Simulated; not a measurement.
# LuGaN2 (invented, alpha-NaFeO2 type): band edges against volume, part 3 of 4

How does the volume move the gap of LuGaN2 (invented, alpha-NaFeO2 type)? The cell was relaxed beforehand at this level; its volume lies 9.6 % over that of the starting entry.

DFT PBE, scalar-relativistic, plane waves, PAW.

So far, gap on the ground-state mesh (eV): step 2 (tighter thresholds) 1.54; step 3 (curvature at the band edges) 1.54; step 6 (effective masses, V/V0 1.06) 1.11; step 9 (curvature at the band edges, V/V0 1.03) 1.32.

**10. Another volume, V/V0 0.97**

The next volume of the series.

The cell differs from the one that the last finished run ended in (a 5.491 → 5.381 Å, b 5.491 → 5.381 Å, c 5.491 → 5.381 Å).

The input, input.yaml:

```yaml
crystal:
  lattice:
    - [1.6090063798, 0.9289602665, 5.0498164673]
    - [-1.6090063798, 0.9289602665, 5.0498164673]
    - [0.0, -1.8579205331, 5.0498164673]
  atoms:
    - { symbol: Ga, position: [1.0, 0.0, 0.0] }
    - { symbol: Lu, position: [0.5, 0.5, 0.5] }
    - { symbol: "N", position: [0.2558685894, 0.2558685894, 0.2558685894] }
    - { symbol: "N", position: [0.7441314106, 0.7441314106, 0.7441314106] }
kpoints:
  mp_grid: { grid: [12, 12, 12] }
hamiltonian:
  xc: pbe
scf:
  occupations: { method: gaussian, width: 0.02 }
output:
  forces: true
  stress: true
  eigenvalues: true
relax:
  adjacent_minimum: "off"
  f_tol: 0.001
  max_steps: 60
  cell: { stress_tol: 0.02, fix: [volume] }
```

Run with:

```
> dft run input.yaml --threads 4 --pin off --max-ram 8192MiB --backend cpu --events-out ev --progress --plain --runs-dir out
```

Numbers of over 12 decimals in the logs are rounded to 6 here.

Log:

```text
[...]
Crystal: 4 atoms, lattice volume = 45.288 Å³
Basis set: ecut = 420 eV, 893 PW (Γ), FFT grids on a1−a3, a2−a3, a3, exchange–correlation on 48×48×72 points (8 copies of the dense FFT grid, shifted against one another)
Bands: 29, of which v1, the nominal top of the filled ones, is band 24 counted from 1 (23 counted from 0)
Symmetry: 12 space group operations
[...]
--- Relaxed structure (4 steps of the walk, 4 accepted, 1 SCFs on fresh bases) ---
[...]
cell:  # Å, volume = 45.2879 Å³
    - [1.609396, 0.929185, 5.047374]
    - [-1.609396, 0.929185, 5.047374]
    - [0, -1.858370, 5.047374]
  atoms:
    - { symbol: Ga, position: [1.0, -5.551115123125783e-17, 0.0] }
    - { symbol: Lu, position: [0.500000, 0.500000, 0.500000] }
    - { symbol: N, position: [0.256183, 0.256183, 0.256183] }
    - { symbol: N, position: [0.743817, 0.743817, 0.743817] }
[key lines of the parts left out:]
SCF converged after 9 iterations
Free energy (F): -19286.550527 eV
Fermi energy:    16.391437 eV
P = ⅓ Tr σ = 5.8925 GPa (58.925 kbar)
```

It took 18 s on 4 threads of Arm Neoverse V2, shared host; peak memory 0.61 GiB.

Little changed from the start: no atom moved by 0.005 Å and no cell edge by 0.1 %.

**11. Bands over the whole zone, V/V0 0.97**

The input, input.yaml:

```yaml
crystal:
  lattice:
    - [1.6093956547, 0.9291850144, 5.0473738999]
    - [-1.6093956547, 0.9291850144, 5.0473738999]
    - [0.0, -1.8583700289, 5.0473738999]
  atoms:
    - { symbol: Ga, position: [1.0, 0.0, 0.0] }
    - { symbol: Lu, position: [0.5, 0.5, 0.5] }
    - { symbol: "N", position: [0.2561833587, 0.2561833587, 0.2561833587] }
    - { symbol: "N", position: [0.7438166413, 0.7438166413, 0.7438166413] }
kpoints:
  mp_grid: { grid: [12, 12, 12] }
  band_path:
    path:
      - [[0.0, 0.0, 0.0], [0.5, 0.5, 0.5], [0.8107399, 0.1892601, 0.5]]
      - [[0.5, -0.1892601, 0.1892601], [0.5, 0.0, 0.0], [0.0, 0.0, 0.0], [0.34463005, -0.34463005, 0.0]]
      - [[0.65536995, 0.0, 0.34463005], [0.5, 0.0, 0.5], [0.0, 0.0, 0.0]]
    npoints: 8
hamiltonian:
  xc: pbe
scf:
  occupations: { method: gaussian, width: 0.01 }
  n_extra_bands: 10
output:
  eigenvalues: true
  boltztrap: { nscf_kmesh: [18, 18, 18] }
checkpoint:
  read: start.run
  write: ck
  compress: false
  write_wavefunctions: false
  write_every: 100000
```

Log:

```text
[...]
Crystal: 4 atoms, lattice volume = 45.288 Å³
Basis set: ecut = 420 eV, 893 PW (Γ), FFT grids on a1−a3, a2−a3, a3
Bands: 34, of which v1, the nominal top of the filled ones, is band 24 counted from 1 (23 counted from 0)
Symmetry: 12 space group operations
[...]
k-points: 189 of 1728
[...]
--- Band table (eV; the first three rows and the last of 189) ---
  k-point 0: bands = [... 20 lower, 13.3937, 15.0893, 15.0893, 15.6447, 17.4199, 20.0767, 20.2513, 20.2513, ... 6 higher]
  k-point 1: bands = [... 20 lower, 13.3860, 14.5682, 15.0084, 15.5790, 17.9592, 19.6817, 20.4596, 20.4800, ... 6 higher]
  k-point 2: bands = [... 20 lower, 13.2890, 13.6765, 14.8907, 15.2270, 18.5927, 19.3499, 20.9098, 21.0084, ... 6 higher]
  k-point 188: bands = [... 20 lower, 13.3091, 13.3091, 15.2133, 15.2133, 18.6928, 19.6986, 20.2837, 20.2837, ... 6 higher]
[key lines of the parts left out:]
SCF converged after 6 iterations
Free energy (F): -19286.550523 eV
Fermi energy:    16.391549 eV
```

Elapsed: 9.3 s, on 4 threads; peak memory 0.7 GiB.

The electronic bands at the labelled points (eV, zero at the Fermi level of the run; v1 is the highest filled band, c1 the lowest empty one):

| point | v4 | v3 | v2 | v1 | c1 | c2 | c3 | c4 |
| --- | --- | --- | --- | --- | --- | --- | --- | --- |
| Γ | -3.00 | -1.30 | -1.30 | -0.75 | 1.03 | 3.69 | 3.86 | 3.86 |
| halfway | -3.04 | -2.14 | -1.24 | -1.24 | 2.26 | 2.81 | 3.91 | 3.91 |
| T | -3.08 | -3.08 | -1.18 | -1.18 | 2.30 | 3.31 | 3.89 | 3.89 |
| halfway | -3.31 | -3.07 | -2.34 | -1.38 | 2.56 | 3.02 | 3.35 | 5.08 |
| H2 | -3.96 | -3.91 | -2.21 | -1.73 | 2.87 | 4.01 | 4.32 | 5.61 |
| jump to H0 | -3.96 | -3.91 | -2.21 | -1.73 | 2.87 | 4.01 | 4.32 | 5.61 |
| halfway | -3.97 | -3.73 | -2.46 | -2.01 | 3.13 | 3.14 | 5.62 | 5.76 |
| L | -4.02 | -3.97 | -1.80 | -1.30 | 1.89 | 3.66 | 6.24 | 7.19 |
| halfway | -3.47 | -3.36 | -1.80 | -1.50 | 2.53 | 2.63 | 5.08 | 5.38 |
| Γ | -3.00 | -1.30 | -1.30 | -0.75 | 1.03 | 3.69 | 3.86 | 3.86 |
| halfway | -3.93 | -2.67 | -2.66 | -1.92 | 2.59 | 3.31 | 4.16 | 5.98 |
| S0 | -3.99 | -3.90 | -2.39 | -1.74 | 2.87 | 4.16 | 4.50 | 5.25 |
| jump to S2 | -3.99 | -3.90 | -2.39 | -1.74 | 2.87 | 4.16 | 4.50 | 5.25 |
| halfway | -3.71 | -3.62 | -2.34 | -1.56 | 1.53 | 3.24 | 4.76 | 6.27 |
| F | -2.83 | -2.80 | -2.55 | -2.24 | 0.75 | 2.30 | 4.91 | 6.88 |
| halfway | -3.76 | -3.33 | -1.43 | -1.42 | 2.33 | 3.02 | 4.84 | 5.22 |
| Γ | -3.00 | -1.30 | -1.30 | -0.75 | 1.03 | 3.69 | 3.86 | 3.86 |

On this path the gap is indirect, 1.49 eV, with the valence top at Γ and the conduction bottom at F. The least direct gap is 1.77 eV.

**12. Curvature at the band edges, V/V0 0.97**

input.yaml, the sections that differ from step 11:

```yaml
kpoints:
  mp_grid: { grid: [12, 12, 12] }
output:
  eigenvalues: true
  eigenstates:
    kpoints:
      - [0.0, -0.5, -0.5]
      - [0.002049146, -0.502049146, -0.5]
      - [0.001183075, -0.498816925, -0.50236615]
      - [0.006426516, -0.493573484, -0.493573484]
      - [0.002285526, -0.500612405, -0.501673121]
      - [0.000612405, -0.502285526, -0.498326879]
      - [0.005993198, -0.496904732, -0.495455767]
      - [-0.003095268, -0.505993198, -0.504544233]
      [... 204 more points cut here ...]
# crystal, hamiltonian, scf, checkpoint: as in step 11
```

Log:

```text
[...]
Crystal: 4 atoms, lattice volume = 45.288 Å³
Basis set: ecut = 420 eV, 893 PW (Γ), FFT grids on a1−a3, a2−a3, a3
Bands: 34, of which v1, the nominal top of the filled ones, is band 24 counted from 1 (23 counted from 0)
Symmetry: 12 space group operations
[...]
k-points: 189 of 1728
[...]
--- Band table (eV; the first three rows and the last of 189) ---
  k-point 0: bands = [... 20 lower, 13.3937, 15.0893, 15.0893, 15.6447, 17.4199, 20.0767, 20.2513, 20.2513, ... 6 higher]
  k-point 1: bands = [... 20 lower, 13.3860, 14.5682, 15.0084, 15.5790, 17.9592, 19.6817, 20.4596, 20.4800, ... 6 higher]
  k-point 2: bands = [... 20 lower, 13.2890, 13.6765, 14.8907, 15.2270, 18.5927, 19.3499, 20.9098, 21.0084, ... 6 higher]
  k-point 188: bands = [... 20 lower, 13.3091, 13.3091, 15.2133, 15.2133, 18.6928, 19.6986, 20.2837, 20.2837, ... 6 higher]
[key lines of the parts left out:]
SCF converged after 6 iterations
Free energy (F): -19286.550523 eV
Fermi energy:    16.391549 eV
```

Wall time 5.8 s (4 threads); peak memory 0.57 GiB.

Principal masses from central differences at 0.008 and 0.03 1/Å; none where several bands meet, where no mass tensor could be fitted or where the gap at the point is too small for a parabola. Band extrema:

| band | point | k1 | k2 | k3 | valleys in the zone | degeneracy | E - E_VBM (eV) | direct gap there (eV) | m1 (m_e) | m2 (m_e) | m3 (m_e) | DOS mass of one valley (m_e) | conductivity mass (m_e) | non-parabolicity (1/eV) |
| --- | --- | --- | --- | --- | --- | --- | --- | --- | --- | --- | --- | --- | --- | --- |
| conduction | F | 0 | -0.5 | -0.5 | 3 | 1 | 1.494 | 2.99 | 0.245 | 0.335 | 1.23 | 0.466 | 0.38 | - |
| conduction | Γ | 0 | 0 | 0 | 1 | 1 | 1.775 | 1.775 | 0.154 | 0.189 | 0.189 | 0.177 | 0.176 | - |
| valence | Γ | 0 | 0 | 0 | 1 | 1 | 0 | 1.775 | - | - | - | - | - | - |
| valence | (0.21,0.28,0.28) | 0.2057 | 0.2777 | 0.2777 | 6 | 1 | -0.3762 | 3.531 | 0.227 | 0.639 | 2.8 | 0.74 | 0.474 | - |

At V/V0 = 0.97 the gap is 1.49 eV, from Γ to F, against 1.32 eV (Γ to Γ) at 1.03.

**13. Another volume, V/V0 0.94**

The next volume of the series.

The cell differs from the one that the last finished run ended in (a 5.379 → 5.325 Å, b 5.379 → 5.325 Å, c 5.379 → 5.325 Å).

The input, input.yaml:

```yaml
crystal:
  lattice:
    - [1.5922446778, 0.9192828933, 4.9972103869]
    - [-1.5922446778, 0.9192828933, 4.9972103869]
    - [0.0, -1.8385657867, 4.9972103869]
  atoms:
    - { symbol: Ga, position: [1.0, 0.0, 0.0] }
    - { symbol: Lu, position: [0.5, 0.5, 0.5] }
    - { symbol: "N", position: [0.2558685894, 0.2558685894, 0.2558685894] }
    - { symbol: "N", position: [0.7441314106, 0.7441314106, 0.7441314106] }
kpoints:
  mp_grid: { grid: [12, 12, 12] }
hamiltonian:
  xc: pbe
scf:
  occupations: { method: gaussian, width: 0.02 }
output:
  forces: true
  stress: true
  eigenvalues: true
relax:
  adjacent_minimum: "off"
  f_tol: 0.001
  max_steps: 60
  cell: { stress_tol: 0.02, fix: [volume] }
```

Log:

```text
[...]
Crystal: 4 atoms, lattice volume = 43.887 Å³
Basis set: ecut = 420 eV, 857 PW (Γ), FFT grids on a1−a3, a2−a3, a3, exchange–correlation on 48×48×72 points (8 copies of the dense FFT grid, shifted against one another)
Bands: 29, of which v1, the nominal top of the filled ones, is band 24 counted from 1 (23 counted from 0)
Symmetry: 12 space group operations
[...]
--- Relaxed structure (4 steps of the walk, 4 accepted, 1 SCFs on fresh bases) ---
[...]
cell:  # Å, volume = 43.8872 Å³
    - [1.593060, 0.919753, 4.992098]
    - [-1.593060, 0.919753, 4.992098]
    - [0, -1.839507, 4.992098]
  atoms:
    - { symbol: Ga, position: [1.0, 0.0, 5.551115123125783e-17] }
    - { symbol: Lu, position: [0.5, 0.5, 0.5] }
    - { symbol: N, position: [0.256484, 0.256484, 0.256484] }
    - { symbol: N, position: [0.743516, 0.743516, 0.743516] }
[key lines of the parts left out:]
SCF converged after 9 iterations
Free energy (F): -19286.469457 eV
Fermi energy:    16.979363 eV
P = ⅓ Tr σ = 12.8456 GPa (128.456 kbar)
```

Run time: 17 s. Hardware: 4 threads; peak memory 0.6 GiB; 66 s of CPU time.

Relaxation path:

| step | energy less that of the first step (eV) | largest force component (eV/Å) | pressure (GPa) | volume (Å³) |
| --- | --- | --- | --- | --- |
| 1 | 0.0000 | 0.1956 | 13.07 | 43.89 |
| 2 | -0.0013 | 0.0360 | 12.79 | 43.89 |
| 3 | -0.0018 | 0.0203 | 12.83 | 43.89 |
| 4 | -0.0019 | 0.0009 | 12.85 | 43.89 |
| 5* | -0.0019 | 0.0009 | 12.85 | 43.89 |

Relaxation steps marked * repeat the geometry before them on a plane-wave basis chosen anew for their cell, so energy and pressure can jump there.

The run keeps the 12 symmetry operations that it works with, so distortions that break them were not tested.

| conventional cell, symmetrised | before | after | change |
| --- | --- | --- | --- |
| a (Å) | 3.184 | 3.186 | +0.1 % |
| b (Å) | 3.184 | 3.186 | +0.1 % |
| c (Å) | 14.992 | 14.976 | -0.1 % |
| volume (Å³/atom) | 10.97 | 10.97 | +0.0 % |

Final coordinates:

```cif
data_structure
_symmetry_space_group_name_H-M 'P 1'
_symmetry_Int_Tables_number 1
_cell_length_a 5.3202
_cell_length_b 5.3202
_cell_length_c 5.3202
_cell_angle_alpha 34.847
_cell_angle_beta 34.847
_cell_angle_gamma 34.847
_cell_volume 43.89
loop_
_atom_site_label
_atom_site_type_symbol
_atom_site_fract_x
_atom_site_fract_y
_atom_site_fract_z
_atom_site_occupancy
Ga1 Ga 0.00000 0.00000 0.00000 1
Lu2 Lu 0.50000 0.50000 0.50000 1
N3 N 0.25648 0.25648 0.25648 1
N4 N 0.74352 0.74352 0.74352 1
```

The relaxation ends with a largest force component of 8.8e-4 eV/Å.

**14. Band mesh and path, V/V0 0.94**

The input, input.yaml:

```yaml
crystal:
  lattice:
    - [1.5930597201, 0.9197534582, 4.9920983426]
    - [-1.5930597201, 0.9197534582, 4.9920983426]
    - [0.0, -1.8395069165, 4.9920983426]
  atoms:
    - { symbol: Ga, position: [1.0, 0.0, 0.0] }
    - { symbol: Lu, position: [0.5, 0.5, 0.5] }
    - { symbol: "N", position: [0.256483528, 0.256483528, 0.256483528] }
    - { symbol: "N", position: [0.743516472, 0.743516472, 0.743516472] }
kpoints:
  mp_grid: { grid: [12, 12, 12] }
  band_path:
    path:
      - [[0.0, 0.0, 0.0], [0.5, 0.5, 0.5], [0.81070329, 0.18929671, 0.5]]
      - [[0.5, -0.18929671, 0.18929671], [0.5, 0.0, 0.0], [0.0, 0.0, 0.0], [0.34464835, -0.34464835, 0.0]]
      - [[0.65535165, 0.0, 0.34464835], [0.5, 0.0, 0.5], [0.0, 0.0, 0.0]]
    npoints: 8
hamiltonian:
  xc: pbe
scf:
  occupations: { method: gaussian, width: 0.01 }
  n_extra_bands: 10
output:
  eigenvalues: true
  boltztrap: { nscf_kmesh: [18, 18, 18] }
checkpoint:
  read: start.run
  write: ck
  compress: false
  write_wavefunctions: false
  write_every: 100000
```

Log:

```text
[...]
Crystal: 4 atoms, lattice volume = 43.887 Å³
Basis set: ecut = 420 eV, 857 PW (Γ), FFT grids on a1−a3, a2−a3, a3
Bands: 34, of which v1, the nominal top of the filled ones, is band 24 counted from 1 (23 counted from 0)
Symmetry: 12 space group operations
[...]
k-points: 189 of 1728
[...]
--- Band table (eV; the first three rows and the last of 189) ---
  k-point 0: bands = [... 20 lower, 13.9214, 15.6873, 15.6873, 16.2792, 18.3040, 20.8007, 20.8961, 20.8961, ... 6 higher]
  k-point 1: bands = [... 20 lower, 13.9191, 15.1898, 15.6046, 16.2070, 18.8154, 20.3419, 21.1135, 21.1629, ... 6 higher]
  k-point 2: bands = [... 20 lower, 13.8306, 14.3063, 15.4885, 15.8341, 19.4203, 19.9818, 21.6277, 21.6852, ... 6 higher]
  k-point 188: bands = [... 20 lower, 13.8235, 13.8235, 15.8250, 15.8250, 19.3408, 20.5658, 20.9326, 20.9326, ... 6 higher]
[key lines of the parts left out:]
SCF converged after 6 iterations
Free energy (F): -19286.469454 eV
Fermi energy:    16.979482 eV
```

Run time: 9.1 s. Hardware: 4 threads; peak memory 0.69 GiB.

The electronic bands at the labelled points (eV, zero at the Fermi level of the run; v1 is the highest filled band, c1 the lowest empty one):

| point | v4 | v3 | v2 | v1 | c1 | c2 | c3 | c4 |
| --- | --- | --- | --- | --- | --- | --- | --- | --- |
| Γ | -3.06 | -1.29 | -1.29 | -0.70 | 1.32 | 3.82 | 3.92 | 3.92 |
| halfway | -3.11 | -2.06 | -1.23 | -1.23 | 2.54 | 2.87 | 3.97 | 3.97 |
| T | -3.16 | -3.16 | -1.15 | -1.15 | 2.36 | 3.59 | 3.95 | 3.95 |
| halfway | -3.31 | -3.09 | -2.34 | -1.35 | 2.67 | 3.04 | 3.56 | 5.26 |
| H2 | -3.88 | -3.84 | -2.20 | -1.70 | 3.04 | 4.10 | 4.50 | 5.75 |
| jump to H0 | -3.88 | -3.84 | -2.20 | -1.70 | 3.04 | 4.10 | 4.50 | 5.75 |
| halfway | -3.89 | -3.68 | -2.45 | -1.99 | 3.18 | 3.38 | 5.74 | 5.93 |
| L | -3.93 | -3.88 | -1.76 | -1.26 | 1.90 | 3.94 | 6.49 | 7.44 |
| halfway | -3.41 | -3.40 | -1.80 | -1.48 | 2.56 | 2.87 | 5.20 | 5.50 |
| Γ | -3.06 | -1.29 | -1.29 | -0.70 | 1.32 | 3.82 | 3.92 | 3.92 |
| halfway | -3.84 | -2.68 | -2.64 | -1.94 | 2.79 | 3.37 | 4.26 | 6.20 |
| S0 | -3.91 | -3.83 | -2.39 | -1.72 | 3.05 | 4.32 | 4.60 | 5.39 |
| jump to S2 | -3.91 | -3.83 | -2.39 | -1.72 | 3.05 | 4.32 | 4.60 | 5.39 |
| halfway | -3.66 | -3.61 | -2.36 | -1.52 | 1.54 | 3.49 | 4.92 | 6.44 |
| F | -2.85 | -2.83 | -2.59 | -2.21 | 0.70 | 2.56 | 5.11 | 7.08 |
| halfway | -3.70 | -3.37 | -1.41 | -1.41 | 2.37 | 3.24 | 5.03 | 5.33 |
| Γ | -3.06 | -1.29 | -1.29 | -0.70 | 1.32 | 3.82 | 3.92 | 3.92 |

The path shows an indirect gap of 1.40 eV (valence top at Γ, conduction bottom at F). The least direct gap is 2.02 eV.

**15. Curvature at the band edges, V/V0 0.94**

input.yaml, the sections that differ from step 14:

```yaml
kpoints:
  mp_grid: { grid: [12, 12, 12] }
output:
  eigenvalues: true
  eigenstates:
    kpoints:
      - [0.0, -0.5, -0.5]
      - [0.002028347, -0.502028347, -0.5]
      - [0.001171066, -0.498828934, -0.502342133]
      - [0.006356137, -0.493643863, -0.493643863]
      - [0.002262327, -0.500606189, -0.501656138]
      - [0.000606189, -0.502262327, -0.498343862]
      - [0.005928725, -0.49693979, -0.495505532]
      - [-0.00306021, -0.505928725, -0.504494468]
      [... 204 more points cut here ...]
# crystal, hamiltonian, scf, checkpoint: as in step 14
```

Log:

```text
[...]
Crystal: 4 atoms, lattice volume = 43.887 Å³
Basis set: ecut = 420 eV, 857 PW (Γ), FFT grids on a1−a3, a2−a3, a3
Bands: 34, of which v1, the nominal top of the filled ones, is band 24 counted from 1 (23 counted from 0)
Symmetry: 12 space group operations
[...]
k-points: 189 of 1728
[...]
--- Band table (eV; the first three rows and the last of 189) ---
  k-point 0: bands = [... 20 lower, 13.9214, 15.6873, 15.6873, 16.2792, 18.3040, 20.8007, 20.8961, 20.8961, ... 6 higher]
  k-point 1: bands = [... 20 lower, 13.9191, 15.1898, 15.6046, 16.2070, 18.8154, 20.3419, 21.1135, 21.1629, ... 6 higher]
  k-point 2: bands = [... 20 lower, 13.8306, 14.3063, 15.4885, 15.8341, 19.4203, 19.9818, 21.6277, 21.6852, ... 6 higher]
  k-point 188: bands = [... 20 lower, 13.8235, 13.8235, 15.8250, 15.8250, 19.3408, 20.5658, 20.9326, 20.9326, ... 6 higher]
[key lines of the parts left out:]
SCF converged after 6 iterations
Free energy (F): -19286.469454 eV
Fermi energy:    16.979482 eV
```

The job ended after 5.5 s (4 threads; peak memory 0.57 GiB).

At V/V0 = 0.94 the gap is 1.40 eV, from Γ to F, against 1.49 eV (Γ to F) at 0.97.

**16. Another volume, V/V0 0.9**

The next volume of the series.

The cell differs from the one that the last finished run ended in (a 5.320 → 5.248 Å, b 5.320 → 5.248 Å, c 5.320 → 5.248 Å).

The input, input.yaml:

```yaml
crystal:
  lattice:
    - [1.5693314967, 0.906053962, 4.9252980807]
    - [-1.5693314967, 0.906053962, 4.9252980807]
    - [0.0, -1.8121079241, 4.9252980807]
  atoms:
    - { symbol: Ga, position: [1.0, 0.0, 0.0] }
    - { symbol: Lu, position: [0.5, 0.5, 0.5] }
    - { symbol: "N", position: [0.2558685894, 0.2558685894, 0.2558685894] }
    - { symbol: "N", position: [0.7441314106, 0.7441314106, 0.7441314106] }
kpoints:
  mp_grid: { grid: [12, 12, 12] }
hamiltonian:
  xc: pbe
scf:
  occupations: { method: gaussian, width: 0.02 }
output:
  forces: true
  stress: true
  eigenvalues: true
relax:
  adjacent_minimum: "off"
  f_tol: 0.001
  max_steps: 60
  cell: { stress_tol: 0.02, fix: [volume] }
```

Log:

```text
[...]
Crystal: 4 atoms, lattice volume = 42.020 Å³
Basis set: ecut = 420 eV, 821 PW (Γ), FFT grids on a1−a3, a2−a3, a3, exchange–correlation on 48×48×72 points (8 copies of the dense FFT grid, shifted against one another)
Bands: 29, of which v1, the nominal top of the filled ones, is band 24 counted from 1 (23 counted from 0)
Symmetry: 12 space group operations
[...]
--- Relaxed structure (4 steps of the walk, 4 accepted, 1 SCFs on fresh bases) ---
[...]
cell:  # Å, volume = 42.0197 Å³
    - [1.570848, 0.906929, 4.915795]
    - [-1.570848, 0.906929, 4.915795]
    - [0, -1.813859, 4.915795]
  atoms:
    - { symbol: Ga, position: [1.0, -5.551115123125783e-17, 0.0] }
    - { symbol: Lu, position: [0.5, 0.5, 0.5] }
    - { symbol: N, position: [0.256864, 0.256864, 0.256864] }
    - { symbol: N, position: [0.743136, 0.743136, 0.743136] }
[key lines of the parts left out:]
SCF converged after 10 iterations
Free energy (F): -19286.256565 eV
Fermi energy:    17.821406 eV
P = ⅓ Tr σ = 24.0880 GPa (240.880 kbar)
```

Run time: 17 s. Hardware: 4 threads; peak memory 0.6 GiB.

The relaxation ends with a largest force component of 7.1e-4 eV/Å.

(Continued in part 4 of 4.)

[Launcher and loader lines and one remark on files are left out of these logs.]

[Logs are printed without paths, hosts, clocks, repeated set-up lines and the standing remarks that a program may print on its own settings, such as how far it seeks lower states.]

[Hosts, paths, dates, database ids (printed as entryN), source tags and the programs' standing remarks are cut or masked in the printed files.]
